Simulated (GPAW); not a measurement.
## Geometry or basis: what sets the conductance of a Na chain with a Cu atom on top of one atom

How well does a Na chain with a Cu atom on top of one atom conduct once its atoms have relaxed, and how much do cheaper levels lose?

Method: GPAW LCAO, PAW setups; relaxation of the junction within the symmetry of its start, lead ends held, in the first sound run; inputs show where later runs differ, in GPAW 26.7.0.

## (1) Starting point

The cell holds 16 atoms: 15 Na and 1 Cu. Its edges and angles: a = 9.000 Å, b = 9.000 Å, c = 49.500 Å, α = 90.0°, β = 90.0°, γ = 90.0°. Regions: left lead, 7 atoms (7 Na); channel, 2 atoms (1 Na and 1 Cu); right lead, 7 atoms (7 Na). Vacuum lies along a and b. The structure is stacked along c, and the current runs across the ab planes.

Structure file:

```cif
data_structure
_symmetry_space_group_name_H-M 'P 1'
_symmetry_Int_Tables_number 1
_cell_length_a 9.0000
_cell_length_b 9.0000
_cell_length_c 49.5000
_cell_angle_alpha 90.000
_cell_angle_beta 90.000
_cell_angle_gamma 90.000
_cell_volume 4009.50
loop_
_atom_site_label
_atom_site_type_symbol
_atom_site_fract_x
_atom_site_fract_y
_atom_site_fract_z
_atom_site_occupancy
Na1 Na 0.50000 0.50000 0.03333 1
Na2 Na 0.50000 0.50000 0.10000 1
Na3 Na 0.50000 0.50000 0.16667 1
Na4 Na 0.50000 0.50000 0.23333 1
Na5 Na 0.50000 0.50000 0.30000 1
Na6 Na 0.50000 0.50000 0.36667 1
Na7 Na 0.50000 0.50000 0.43333 1
Na8 Na 0.50000 0.50000 0.50000 1
Cu9 Cu 0.79030 0.50000 0.50000 1
Na10 Na 0.50000 0.50000 0.56667 1
Na11 Na 0.50000 0.50000 0.63333 1
Na12 Na 0.50000 0.50000 0.70000 1
Na13 Na 0.50000 0.50000 0.76667 1
Na14 Na 0.50000 0.50000 0.83333 1
Na15 Na 0.50000 0.50000 0.90000 1
Na16 Na 0.50000 0.50000 0.96667 1
```

## (2) Relaxing the atoms

Transmission follows bond lengths closely, so the atoms between the held lead ends are relaxed first, within whatever symmetry the start has.

Input file run.py:

```python
import json
from ase import Atoms
from ase.constraints import FixAtoms
from ase.optimize import BFGS
from gpaw import GPAW, FermiDirac

device = Atoms(
    ['Na', 'Na', 'Na', 'Na', 'Na', 'Na', 'Na', 'Na', 'Cu', 'Na', 'Na', 'Na', 'Na', 'Na', 'Na', 'Na'],
    positions=[
        [4.50000, 4.50000, 1.65000],
        [4.50000, 4.50000, 4.95000],
        [4.50000, 4.50000, 8.25000],
        [4.50000, 4.50000, 11.55000],
        [4.50000, 4.50000, 14.85000],
        [4.50000, 4.50000, 18.15000],
        [4.50000, 4.50000, 21.45000],
        [4.50000, 4.50000, 24.75000],
        [7.11270, 4.50000, 24.75000],
        [4.50000, 4.50000, 28.05000],
        [4.50000, 4.50000, 31.35000],
        [4.50000, 4.50000, 34.65000],
        [4.50000, 4.50000, 37.95000],
        [4.50000, 4.50000, 41.25000],
        [4.50000, 4.50000, 44.55000],
        [4.50000, 4.50000, 47.85000]],
    cell=[[9.0, 0.0, 0.0], [0.0, 9.0, 0.0], [0.0, 0.0, 49.5]],
    pbc=True)

device.set_constraint(FixAtoms([0, 1, 2, 3, 4, 5, 10, 11, 12, 13, 14, 15]))
device.calc = GPAW(mode='lcao', basis='dzp', xc='PBE', h=0.18,
                   kpts={'size': (1, 1, 2), 'gamma': True},
                   symmetry={'tolerance': 1e-3, 'extra_ids': [1, 1, 1, 1, 1, 1, 0, 0, 0, 0, 1, 1, 1, 1, 1, 1]},
                   occupations=FermiDirac(0.1), maxiter=250,
                   mixer=dict(beta=0.1, nmaxold=8, weight=100.0),
                   convergence=dict(density=0.0001), txt='relax.txt')
path = []
opt = BFGS(device, maxstep=0.15)
opt.attach(lambda: path.append((device.get_potential_energy(), device.positions.tolist(), device.get_forces().tolist())))
relaxed = bool(opt.run(fmax=0.05, steps=50))
json.dump(dict(relaxed=relaxed, path=path, positions=device.positions.tolist(), moments=device.get_magnetic_moments().tolist(),
               forces=device.get_forces(apply_constraint=False).tolist()), open('result.json', 'w'))
```

Launch:

```console
OMP_NUM_THREADS=1 OPENBLAS_NUM_THREADS=1 python run.py
```

The log of the run:

```text
Step          Energy          fmax
BFGS:    0      -11.485124        0.170286
BFGS:    1      -11.486382        0.169835
BFGS:    2      -11.560809        0.236838
BFGS:    3      -11.619486        0.350098
BFGS:    4      -11.657413        0.445188
BFGS:    5      -11.675086        0.518751
BFGS:    6      -11.683586        0.503660
BFGS:    7      -11.726827        0.459846
BFGS:    8      -11.773194        0.464786
BFGS:    9      -11.814429        0.434857
BFGS:   10      -11.845784        0.389516
BFGS:   11      -11.877899        0.423866
BFGS:   12      -11.897092        0.490272
BFGS:   13      -11.915543        0.523601
BFGS:   14      -11.960397        0.536224
BFGS:   15      -12.009453        0.508611
BFGS:   16      -12.059813        0.412632
BFGS:   17      -12.109515        0.164950
BFGS:   18      -12.122496        0.088553
BFGS:   19      -12.124528        0.026943
```

Run time: 36 min. Hardware: 1 thread of Intel Xeon Platinum 8488C (Sapphire Rapids), shared host; peak memory 2.4 GiB.

Relaxation path:

| step | energy less that of the first step (eV) | largest force (eV/Å) |
| --- | --- | --- |
| 1 | 0.0000 | 0.1703 |
| 2 | -0.0014 | 0.1698 |
| 3 | -0.0814 | 0.2368 |
| 4 | -0.1448 | 0.3501 |
| 5 | -0.1868 | 0.4452 |
| 6 | -0.2080 | 0.5188 |
| 7 | -0.2171 | 0.5037 |
| 8 | -0.2620 | 0.4598 |
| 9 | -0.3089 | 0.4648 |
| 10 | -0.3489 | 0.4349 |
| 11 | -0.3773 | 0.3895 |
| 12 | -0.4046 | 0.4239 |
| 13 | -0.4197 | 0.4903 |
| 14 | -0.4348 | 0.5236 |
| 15 | -0.4742 | 0.5362 |
| 16 | -0.5192 | 0.5086 |
| 17 | -0.5674 | 0.4126 |
| 18 | -0.6205 | 0.1650 |
| 19 | -0.6402 | 0.0886 |
| 20 | -0.6416 | 0.0269 |

The atoms that moved most (Å):

| atom | dx | dy | dz | length |
| --- | --- | --- | --- | --- |
| Na7 | 1.237 | 0.000 | 0.285 | 1.269 |
| Na10 | 1.237 | 0.000 | -0.285 | 1.269 |
| Na8 | -0.953 | 0.000 | 0.000 | 0.953 |
| Cu9 | -0.927 | 0.000 | 0.000 | 0.927 |

The relaxation lowered the energy of the cell by 0.642 eV (energies extrapolated to zero smearing; the optimiser's log prints free energies). The largest force left on a free atom is 0.027 eV/Å.

## (3) Double-zeta polarised basis

Localised orbitals split the wire into layers that couple to their neighbours alone, which is what the Green's function method needs; double zeta with polarisation is the usual level for numbers.

This step: GPAW LCAO, PAW setups; Landauer transmission from Green's functions with principal layers (ASE), zero bias (GPAW 26.7.0).

Input file run.py:

```python
import json
import numpy as np
from ase import Atoms
from ase.transport.calculators import TransportCalculator
from gpaw import GPAW, FermiDirac
from gpaw.lcao.tools import get_lcao_hamiltonian
from scipy.linalg import eigh

# The junction with lead layers at both ends, along the third cell vector
device = Atoms(
    ['Na', 'Na', 'Na', 'Na', 'Na', 'Na', 'Na', 'Na', 'Cu', 'Na', 'Na', 'Na', 'Na', 'Na', 'Na', 'Na'],
    positions=[
        [4.50000, 4.50000, 1.65000],
        [4.50000, 4.50000, 4.95000],
        [4.50000, 4.50000, 8.25000],
        [4.50000, 4.50000, 11.55000],
        [4.50000, 4.50000, 14.85000],
        [4.50000, 4.50000, 18.15000],
        [5.73664, 4.50000, 21.73547],
        [3.54738, 4.50000, 24.75000],
        [6.18542, 4.50000, 24.75000],
        [5.73664, 4.50000, 27.76453],
        [4.50000, 4.50000, 31.35000],
        [4.50000, 4.50000, 34.65000],
        [4.50000, 4.50000, 37.95000],
        [4.50000, 4.50000, 41.25000],
        [4.50000, 4.50000, 44.55000],
        [4.50000, 4.50000, 47.85000]],
    cell=[[9.0, 0.0, 0.0], [0.0, 9.0, 0.0], [0.0, 0.0, 49.5]],
    pbc=True)

# One principal layer of the lead: the first 4 atoms of the device
lead = Atoms(
    ['Na', 'Na', 'Na', 'Na'],
    positions=[
        [4.50000, 4.50000, 1.65000],
        [4.50000, 4.50000, 4.95000],
        [4.50000, 4.50000, 8.25000],
        [4.50000, 4.50000, 11.55000]],
    cell=[[9.0, 0.0, 0.0], [0.0, 9.0, 0.0], [0.0, 0.0, 13.2]],
    pbc=True)

settings = dict(mode='lcao', basis='dzp', xc='PBE', h=0.2,
                occupations=FermiDirac(0.1), maxiter=250,
                mixer=dict(beta=0.1, nmaxold=8, weight=100.0),
                convergence=dict(density=0.0001))
energies = np.arange(-2, 2 + 1e-9, 0.025)
eta = 0.0001
n1, n2 = 1, 1
# k and -k transmit alike, so half of the mesh across the current serves
mesh = [(i, j) for i in range(n1) for j in range(n2) if (i, j) <= (-i % n1, -j % n2)]
weights = np.array([1 if (i, j) == (-i % n1, -j % n2) else 2 for i, j in mesh]) / (n1 * n2)

# [... helper functions left out ...]
fermi_lead = ground_state(lead, (1, 1, 9), 'lead.txt')
fermi_device = ground_state(device, (1, 1, 2), 'device.txt')
# [... loop over the mesh left out, but for ...]
        # Shift the lead onto the potential of the device's first layer
        shift = ((H[:, 0, 0] - H0[:, 0, 0]) / S0[0, 0]).real.mean()
# [...]
kT = 8.617333e-5 * 300
bias = [0.1, 0.2, 0.5, 1.0, 1.5, 2.0]
# [... integrals and printing left out ...]
```

The log of the run:

```text
basis functions: device 270, principal layer 68
Fermi level: lead -2.4844 eV, device -2.3581 eV; lead shifted by 0.0008 eV
largest coupling past the next layer 4.16e-12 eV, largest misfit of the first layer 0.006 eV
  E-E_F (eV)   T (one spin)  channels
    -2.000    5.9998e-11    0.0000
    -1.975    5.9694e-11    0.0000
    -1.950    5.9398e-11    0.0000
    -1.925    5.9110e-11    0.0000
    -1.900    5.8832e-11    0.0000
    -1.875    5.8565e-11    0.0000
    -1.850    5.8312e-11    0.0000
    -1.825    5.8079e-11    0.0000
    -1.800    5.7881e-11    0.0000
    -1.775    5.7749e-11    0.0000
    -1.750    5.7812e-11    0.0000
    -1.725    6.0833e-11    0.0000
    -1.700    5.7913e-11    0.0000
    -1.675    5.9871e-11    0.0000
    -1.650    4.0315e-11    0.0000
    -1.625    5.1870e-11    0.0000
[...]
1.825    1.7584e+00    3.0000
     1.850    1.8719e+00    3.0000
     1.875    1.9662e+00    3.0000
     1.900    2.0450e+00    3.0000
     1.925    2.1078e+00    3.0000
     1.950    2.1535e+00    3.0000
     1.975    2.1807e+00    3.0000
     2.000    2.1884e+00    3.0000
conductance at 300 K: 0.97945 G0 a cell; thermopower 0.6683 uV/K
current from the zero-bias T(E) at 0.1 V: 7.5824 uA
current from the zero-bias T(E) at 0.2 V: 15.121 uA
current from the zero-bias T(E) at 0.5 V: 36.207 uA
current from the zero-bias T(E) at 1.0 V: 62.497 uA
current from the zero-bias T(E) at 1.5 V: 90.035 uA
current from the zero-bias T(E) at 2.0 V: 111 uA
```

Elapsed: 2.1 min, on 1 thread; peak memory 1.8 GiB.

This step gave:

```
conductance                                             : 0.9795 G₀
largest coupling past the next principal layer          : 4.16e-12 eV
largest misfit of the first principal layer             : 0.006256 eV
shift that aligns the lead                              : 8.41e-4 eV
basis functions of the junction                         : 270
basis functions of a principal layer                    : 68
transmission at the Fermi level (one spin)              : 0.9815
open channels of the lead at the Fermi level (one spin) : 1
```

One spin. Transmission, zone mean against energy, zero at the Fermi level:

energy (eV), transmission, zone mean and a bar:
```
   -2.000       0.00 
   -1.800       0.00 
   -1.600       0.00 
   -1.400       0.00 
   -1.200       0.00 
   -1.000       0.00 
   -0.825       0.43 ######
   -0.800       0.23 ###
   -0.600       0.50 #######
   -0.400       0.84 ############
   -0.200       0.97 #############
   -0.050       0.98 #############
    0.000       0.98 #############
    0.200       0.87 ############
    0.400       0.56 ########
    0.600       0.97 #############
    0.800       1.00 ##############
    1.000       0.99 ##############
    1.200       0.99 ##############
    1.400       0.99 ##############
    1.600       0.87 ############
    1.650       0.96 #############
    1.800       1.60 ######################
    2.000       2.19 ##############################
```

Crossings of the lead's bands, unfolded to its shortest repeat. Open channels, zone mean against energy, zero at the Fermi level:

energy (eV), open channels, zone mean and a bar:
```
   -1.000       0.00 
   -0.800       1.00 ##########
   -0.600       1.00 ##########
   -0.400       1.00 ##########
   -0.200       1.00 ##########
    0.000       1.00 ##########
    0.200       1.00 ##########
    0.400       1.00 ##########
    0.600       1.00 ##########
    0.800       1.00 ##########
    1.000       1.00 ##########
    1.200       1.00 ##########
    1.400       1.00 ##########
    1.600       1.00 ##########
    1.800       3.00 ##############################
    2.000       3.00 ##############################
```

Not self-consistent under bias; the bias window is split evenly. Current through one cell, from the zero-bias transmission against bias:

| bias (V) | current through one cell, from the zero-bias transmission (μA) |
| --- | --- |
| 0.100 | 7.58 |
| 0.200 | 15.1 |
| 0.500 | 36.2 |
| 1.000 | 62.5 |
| 1.500 | 90.0 |
| 2.000 | 111 |

The transmission of the three most open eigenchannels by energy, zero at the Fermi level:

| energy (eV) | channel 1 | channel 2 | channel 3 |
| --- | --- | --- | --- |
| -0.900 | 2.3e-10 | 0 | 0 |
| -0.800 | 0.235 | 9.7e-10 | 3.3e-12 |
| -0.700 | 0.312 | 1.2e-12 | 0 |
| -0.600 | 0.502 | 2.1e-11 | 1.2e-12 |
| -0.500 | 0.695 | 2.9e-11 | 1.2e-12 |
| -0.400 | 0.844 | 3.2e-11 | 1.2e-12 |
| -0.300 | 0.930 | 3.3e-11 | 1.2e-12 |
| -0.200 | 0.968 | 3.3e-11 | 1.2e-12 |
| -0.100 | 0.981 | 3.2e-11 | 1.2e-12 |
| 0.000 | 0.981 | 3.1e-11 | 1.2e-12 |
| 0.100 | 0.965 | 3.0e-11 | 1.2e-12 |
| 0.200 | 0.872 | 2.8e-11 | 1.3e-12 |
| 0.300 | 0.235 | 2.6e-11 | 1.9e-12 |
| 0.400 | 0.556 | 2.6e-11 | 0 |
| 0.500 | 0.896 | 2.4e-11 | 1.0e-12 |
| 0.600 | 0.971 | 2.2e-11 | 1.0e-12 |
| 0.700 | 0.993 | 2.1e-11 | 1.1e-12 |
| 0.800 | 0.998 | 1.9e-11 | 1.1e-12 |
| 0.900 | 0.996 | 1.7e-11 | 1.1e-12 |
| 1.000 | 0.992 | 1.5e-11 | 1.1e-12 |
| 1.100 | 0.989 | 1.3e-11 | 1.1e-12 |
| 1.200 | 0.986 | 1.1e-11 | 1.2e-12 |
| 1.300 | 0.985 | 8.8e-12 | 1.3e-12 |
| 1.400 | 0.985 | 6.0e-12 | 1.7e-12 |
| 1.500 | 0.974 | 4.6e-12 | 2.1e-12 |
| 1.600 | 0.870 | 9.1e-11 | 0 |
| 1.700 | 0.947 | 1.4e-11 | 8.0e-12 |
| 1.800 | 0.894 | 0.508 | 0.197 |
| 1.900 | 0.975 | 0.636 | 0.434 |
| 2.000 | 0.985 | 0.613 | 0.590 |

Couplings past the next layer reach 4.2e-12 eV, small enough to drop; the matrix elements of the cell's first layer differ from the bulk lead's by up to 0.0063 eV. That layer keeps its own values in the calculation, and only beyond it is the lead taken as perfect. The Fermi levels of lead and junction count from different zeros of potential, one for each periodic cell; with both set to zero, the small remaining shift is what aligns them. By hand: G = 0.9795 × 77.48 μS = 75.9 μS, a resistance of 13.2 kΩ; at 0.1 V a linear junction would pass 7.59 μA, and the integral over the bias window gives 7.58 μA.

## (4) GPAW, szp: basis = "szp(dzp)"

One radial function a shell plus polarisation makes the matrices smaller; the question is what that costs.

run.py: that of step 3 with these lines changed.

```diff
@@ -42,3 +42,3 @@
 
-settings = dict(mode='lcao', basis='dzp', xc='PBE', h=0.2,
+settings = dict(mode='lcao', basis='szp(dzp)', xc='PBE', h=0.2,
                 occupations=FermiDirac(0.1), maxiter=250,
```

The log of the run:

```text
basis functions: device 159, principal layer 40
Fermi level: lead -2.5061 eV, device -2.3792 eV; lead shifted by 0.0000 eV
largest coupling past the next layer 4.06e-12 eV, largest misfit of the first layer 0.006 eV
  E-E_F (eV)   T (one spin)  channels
    -2.000    1.0996e-10    0.0000
    -1.975    1.0967e-10    0.0000
    -1.950    1.0937e-10    0.0000
    -1.925    1.0907e-10    0.0000
    -1.900    1.0877e-10    0.0000
    -1.875    1.0847e-10    0.0000
    -1.850    1.0816e-10    0.0000
    -1.825    1.0786e-10    0.0000
    -1.800    1.0755e-10    0.0000
    -1.775    1.0724e-10    0.0000
    -1.750    1.0694e-10    0.0000
    -1.725    1.0663e-10    0.0000
    -1.700    1.0632e-10    0.0000
    -1.675    1.0601e-10    0.0000
    -1.650    1.0571e-10    0.0000
    -1.625    1.0540e-10    0.0000
[...]
1.825    1.8438e+00    3.0000
     1.850    1.9543e+00    3.0000
     1.875    2.0372e+00    3.0000
     1.900    2.1034e+00    3.0000
     1.925    2.1563e+00    3.0000
     1.950    2.1967e+00    3.0000
     1.975    2.2244e+00    3.0000
     2.000    2.2388e+00    3.0000
conductance at 300 K: 0.98507 G0 a cell; thermopower 0.7663 uV/K
current from the zero-bias T(E) at 0.1 V: 7.626 uA
current from the zero-bias T(E) at 0.2 V: 15.209 uA
current from the zero-bias T(E) at 0.5 V: 36.347 uA
current from the zero-bias T(E) at 1.0 V: 62.804 uA
current from the zero-bias T(E) at 1.5 V: 89.812 uA
current from the zero-bias T(E) at 2.0 V: 109.85 uA
```

Wall time 1.8 min (1 thread); peak memory 1.7 GiB.

This step gave:

```
conductance                                    : 0.9851 G₀
largest coupling past the next principal layer : 4.06e-12 eV
largest misfit of the first principal layer    : 0.005805 eV
shift that aligns the lead                     : 4.97e-5 eV
basis functions of the junction                : 159
basis functions of a principal layer           : 40
transmission at the Fermi level (one spin)     : 0.9870
```

One spin. Transmission, zone mean against energy, zero at the Fermi level:

| energy (eV) | transmission, zone mean |
| --- | --- |
| -2.000 | 1.1e-10 |
| -1.900 | 1.1e-10 |
| -1.800 | 1.1e-10 |
| -1.700 | 1.1e-10 |
| -1.600 | 1.1e-10 |
| -1.500 | 1.0e-10 |
| -1.400 | 1.0e-10 |
| -1.300 | 1.1e-10 |
| -1.200 | 8.2e-11 |
| -1.100 | 8.9e-11 |
| -1.000 | 5.5e-11 |
| -0.900 | 1.3e-10 |
| -0.800 | 0.0849 |
| -0.700 | 0.261 |
| -0.600 | 0.497 |
| -0.500 | 0.724 |
| -0.400 | 0.876 |
| -0.300 | 0.951 |
| -0.200 | 0.980 |
| -0.100 | 0.988 |
| -0.075 | 0.989 |
| 0.000 | 0.987 |
| 0.100 | 0.969 |
| 0.200 | 0.867 |
| 0.300 | 0.185 |
| 0.400 | 0.542 |
| 0.500 | 0.881 |
| 0.600 | 0.965 |
| 0.700 | 0.992 |
| 0.800 | 0.998 |
| 0.825 | 0.998 |
| 0.900 | 0.996 |
| 1.000 | 0.991 |
| 1.100 | 0.986 |
| 1.200 | 0.982 |
| 1.300 | 0.981 |
| 1.400 | 0.982 |
| 1.500 | 0.982 |
| 1.600 | 0.904 |
| 1.700 | 0.951 |
| 1.800 | 1.66 |
| 1.900 | 2.10 |
| 2.000 | 2.24 |

Crossings of the lead's bands, unfolded to its shortest repeat. Table of open channels, zone mean by energy, zero at the Fermi level:

| energy (eV) | open channels, zone mean |
| --- | --- |
| -0.900 | 0 |
| -0.800 | 1 |
| -0.700 | 1 |
| -0.600 | 1 |
| -0.500 | 1 |
| -0.400 | 1 |
| -0.300 | 1 |
| -0.200 | 1 |
| -0.100 | 1 |
| 0.000 | 1 |
| 0.100 | 1 |
| 0.200 | 1 |
| 0.300 | 1 |
| 0.400 | 1 |
| 0.500 | 1 |
| 0.600 | 1 |
| 0.700 | 1 |
| 0.800 | 1 |
| 0.900 | 1 |
| 1.000 | 1 |
| 1.100 | 1 |
| 1.200 | 1 |
| 1.300 | 1 |
| 1.400 | 1 |
| 1.500 | 1 |
| 1.600 | 1 |
| 1.700 | 1 |
| 1.800 | 3 |
| 1.900 | 3 |
| 2.000 | 3 |

Not self-consistent under bias; the bias window is split evenly. Current through one cell, from the zero-bias transmission against bias:

| bias (V) | current through one cell, from the zero-bias transmission (μA) |
| --- | --- |
| 0.100 | 7.63 |
| 0.200 | 15.2 |
| 0.500 | 36.3 |
| 1.000 | 62.8 |
| 1.500 | 89.8 |
| 2.000 | 110 |

Table of transmission of the three most open eigenchannels by energy, zero at the Fermi level:

| energy (eV) | channel 1 | channel 2 | channel 3 |
| --- | --- | --- | --- |
| -0.900 | 1.3e-10 | 1.3e-12 | 0 |
| -0.800 | 0.0849 | 3.7e-11 | 0 |
| -0.700 | 0.261 | 7.8e-11 | 0 |
| -0.600 | 0.497 | 8.4e-11 | 0 |
| -0.500 | 0.724 | 8.5e-11 | 0 |
| -0.400 | 0.876 | 8.5e-11 | 0 |
| -0.300 | 0.951 | 8.4e-11 | 0 |
| -0.200 | 0.980 | 8.2e-11 | 0 |
| -0.100 | 0.988 | 8.0e-11 | 0 |
| 0.000 | 0.987 | 7.7e-11 | 0 |
| 0.100 | 0.969 | 7.4e-11 | 0 |
| 0.200 | 0.867 | 6.9e-11 | 0 |
| 0.300 | 0.185 | 5.5e-11 | 0 |
| 0.400 | 0.542 | 7.2e-11 | 0 |
| 0.500 | 0.881 | 6.4e-11 | 0 |
| 0.600 | 0.965 | 5.9e-11 | 0 |
| 0.700 | 0.992 | 5.5e-11 | 0 |
| 0.800 | 0.998 | 5.0e-11 | 0 |
| 0.900 | 0.996 | 4.4e-11 | 0 |
| 1.000 | 0.991 | 3.9e-11 | 0 |
| 1.100 | 0.986 | 3.2e-11 | 0 |
| 1.200 | 0.982 | 2.5e-11 | 0 |
| 1.300 | 0.981 | 1.6e-11 | 0 |
| 1.400 | 0.982 | 5.2e-12 | 0 |
| 1.500 | 0.982 | 2.8e-12 | 0 |
| 1.600 | 0.904 | 9.8e-10 | 0 |
| 1.700 | 0.951 | 4.3e-10 | 7.4e-12 |
| 1.800 | 0.935 | 0.522 | 0.208 |
| 1.900 | 0.982 | 0.682 | 0.439 |
| 2.000 | 0.981 | 0.673 | 0.585 |

The conductance, 0.985 G₀, lies 0.6 % above that of the dzp run.

[end of part 1 of 2]

[Logs are printed without paths, hosts, clocks, repeated set-up lines and the standing remarks that a program may print on its own settings, such as how far it seeks lower states.]

[Hosts, paths, dates, database ids (printed as entryN), source tags and the programs' standing remarks are cut or masked in the printed files.]
